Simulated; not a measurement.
# Pd(210): fall of the STM corrugation with tip height at +1.5 V

I have simulated constant-current images of Pd(210) at a sample bias of +1.5 V, where electrons tunnel into the empty states up to 1.5 eV above the Fermi level. Before I compare images taken at different set points, I want to know how much corrugation should survive when the tip is drawn back, and whether the fall in the simulation makes sense. The corrugation at one height and the decay of the mean density should be enough for an estimate.

| quantity | symbol | value | unit | origin |
| --- | --- | --- | --- | --- |
| longer side of the surface cell | $a$ | 4.764 | Å | computed [1] |
| sine of the angle between its sides | $\sin\gamma$ | 0.9129 | – | computed [1] |
| decay constant of the planar mean of the density of the window (half the slope of its logarithm) | $\kappa$ | 1.069 | 1/Å | computed [1] |
| lower tip height over the top atom | $z_1$ | 3 | Å | chosen condition |
| greater tip height | $z_2$ | 4.5 | Å | chosen condition |
| corrugation, highest less lowest point, at the lower height | $\Delta z_1$ | 0.4295 | Å | computed [1] |

[1] Computed: unnamed code, plane-wave DFT, PBEsol, built-in PAW; Tersoff-Hamann images.

## What decays, and how fast

I take the current as proportional to the density of the sample's states at the tip position (Tersoff–Hamann, an s-like tip). Each height stands for a set point, the mean density at that height, which the tip then follows.

In the vacuum I treat the barrier as flat and give all states in the window one decay constant. A wave with parallel wavevector $k$ then falls as $\exp(-\sqrt{\kappa^2+k^2}\,z)$. The density is a sum of products of two such waves, and a product contributes to the lateral component $G$ when their wavevectors differ by $G$. The mean falls as $\exp(-2\kappa z)$.

I keep only the shortest $G$, because longer ones die faster. With a relative modulation of amplitude $m$, the density is

$$\rho \propto e^{-2\kappa z}\left[1+m(z)\cos Gx\right].$$

For small $m$, a contour of constant density rises and sinks by $m/2\kappa$, so from trough to crest

$$\Delta z=\frac{m}{\kappa}\propto e^{-\beta z},$$

where $\beta$ is the decay rate of the modulated term less $2\kappa$.

I do not know which states carry the modulation, so I take two cases. The slowest product joins two waves at $\pm G/2$, the zone edge. For a state at the zone centre, the wave at $k=0$ pairs with the one at $G$.

The edge case needs a mean carried by other states, nearer the zone centre. A zone-edge state alone would keep its corrugation at every height, since its mean and modulated parts die together.

## The numbers

The side $a$ and the angle describe the cell in which the images were calculated. I gave that cell to the calculation as an input and did not relax it with PBEsol. For these two entries, "computed" in the table therefore means only that they follow from the cell used. Another lattice constant would change $G$ and both decay rates.

The shortest reciprocal vector belongs to the spacing of the atomic rows that run along the shorter side of the cell:

$$G=\frac{2\pi}{a\sin\gamma}=\frac{2\pi}{4.764\ \text{Å}\times0.9129}=1.445\ \text{Å}^{-1}$$

For zone-edge states,

$$\beta_{edge}=2\sqrt{\kappa^2+G^2/4}-2\kappa=2\sqrt{1.069^2+1.445^2/4}-2\times1.069=0.4425\ \text{Å}^{-1}$$

and for zone-centre states,

$$\beta_{centre}=\sqrt{\kappa^2+G^2}-\kappa=\sqrt{1.069^2+1.445^2}-1.069=0.7284\ \text{Å}^{-1}$$

As a check, both rates vanish for $G\to0$, as they must: a very long wave on the surface is followed by the tip at any height.

From $z_1=3$ Å to $z_2=4.5$ Å the corrugation becomes

$$\Delta z_2^{edge}=0.4295\ \text{Å}\times e^{-0.4425\times(4.500-3.000)}=0.221\ \text{Å}$$

$$\Delta z_2^{centre}=0.4295\ \text{Å}\times e^{-0.7284\times(4.500-3.000)}=0.144\ \text{Å}$$

I assumed a weak modulation, so I check it at the lower height. If the density falls at the rate $2\kappa$ over crest and trough alike, their ratio at equal height is

$$M_1=e^{2\kappa\Delta z_1}=e^{2\times1.069\times0.4295}=2.50$$

That is not weak. For a single cosine $M_1=(1+m)/(1-m)$, which puts $m$ near 0.4. The contour then follows the logarithm of the density, and

$$\Delta z=\frac{1}{2\kappa}\ln\frac{1+m}{1-m}\approx\frac{m}{\kappa}\left(1+\frac{m^2}{3}\right),$$

about 5 % more than the linear law gives. The tip also sinks in the trough to where the modulation is stronger, which adds more, and the more so the faster the modulation decays. With $\delta$ the height of the contour above the set height, crest and trough obey $e^{2\kappa\delta}=1\pm m\,e^{-\beta\delta}$. Both effects are much smaller at $z_2$. Solving this condition at both heights shows that the edge estimate is too high by roughly a tenth and the centre estimate by roughly a fifth.

| quantity | by hand | reference | unit | hand value less reference |
| --- | --- | --- | --- | --- |
| corrugation at the greater height, zone-edge limit | 0.221 | 0.167 (a) | Å | +0.0540 (+32 %) |
| corrugation at the greater height, zone-centre limit | 0.144 | 0.167 (a) | Å | −0.0230 (−13.8 %) |

(a) Full calculation, as in [1].

## Reading the comparison

The reference is the full image calculation with PBEsol densities in the same fixed cell, not a measurement. The program warned that the exchange-correlation potential is rough where the density is thin. The tip heights lie in that region, so $\kappa$ and both simulated corrugations may be affected, and this comparison cannot show by how much. It leaves 39 % of the corrugation at the greater height, against 51 % in the edge case and 34 % in the centre case. The simulated fall is therefore sensible, though the bracket is wide enough that landing inside it is a mild test. Since $\kappa$ and $\Delta z_1$ come from the same calculation, only the fall between the heights is tested.

The edge estimate is 32 % too high. The strong modulation accounts for part of this. Another part comes from the next reciprocal vectors. On an fcc(210) surface the longer side of the cell is $\sqrt{3/2}$ times the shorter, so these vectors are only about 1.2 times as long as $G$. With crests over the top atoms they add to the corrugation at $z_1$, and by the formulas above they die more than a third faster. The simulated images show this: along the rows, where the shortest $G$ gives no variation, only about a third of the corrugation is left at $z_2$. Products from states away from the zone edge also fall faster and act in the same direction.

The centre estimate is 13.8 % too low, and correcting for the strong modulation would lower it further. Something must slow the fall. States between centre and edge would do so, but so would a flaw in my use of $\kappa$. The planar mean includes states of lower energy and of finite $k$, so it falls faster than the zone-centre wave at the top of the window. The full calculation gives a work function of about 4.9 eV, so a zone-centre wave at the top of the window meets a barrier of about 3.4 eV, and its constant is smaller than $\kappa$ by roughly 0.12 Å⁻¹. With the mean unchanged, $\beta_{centre}$ would drop by roughly 0.2 Å⁻¹ and the corrugation would rise by about a third. States lower in the window gain less. I therefore cannot read the share of zone-edge states from where the reference falls in the bracket.

For Pd(210) at this bias, I expect between a third and a half of the corrugation to remain after this retraction, with the full calculation nearer the lower end. I would not carry the result to a measured image without care: a real tip has its own orbitals and barrier, and the field in the gap is missing from the estimate and the reference alike. Both also depend on the potential in the vacuum, to which the program's warning applies.

## Next

I would next resolve the window by energy and parallel wavevector, let each product decay at its own rate from $z_1$, and find the contour without linearising. That would replace the two limits by a single value to hold against the reference. To improve on the reference itself I would first repeat the images with a functional whose potential stays smooth in thin density, in a cell relaxed with that functional, and then add the tip's orbitals. A $p_z$-like tip senses the slope of each wave, which favours the faster-decaying waves that carry the modulation, so the corrugation would go up.

Wall times in the study that this comes from, which may hold more runs than are used here (PBEsol, Pd, 11 atoms, cutoff 420 eV), all on 4 threads of Arm Neoverse V2, shared host:

| run | k-mesh | wall time |
| --- | --- | --- |
| relaxation of atoms | 8×7×1 | 3 min |
| SCF and DOS | 18×14×1 | 5.4 min |
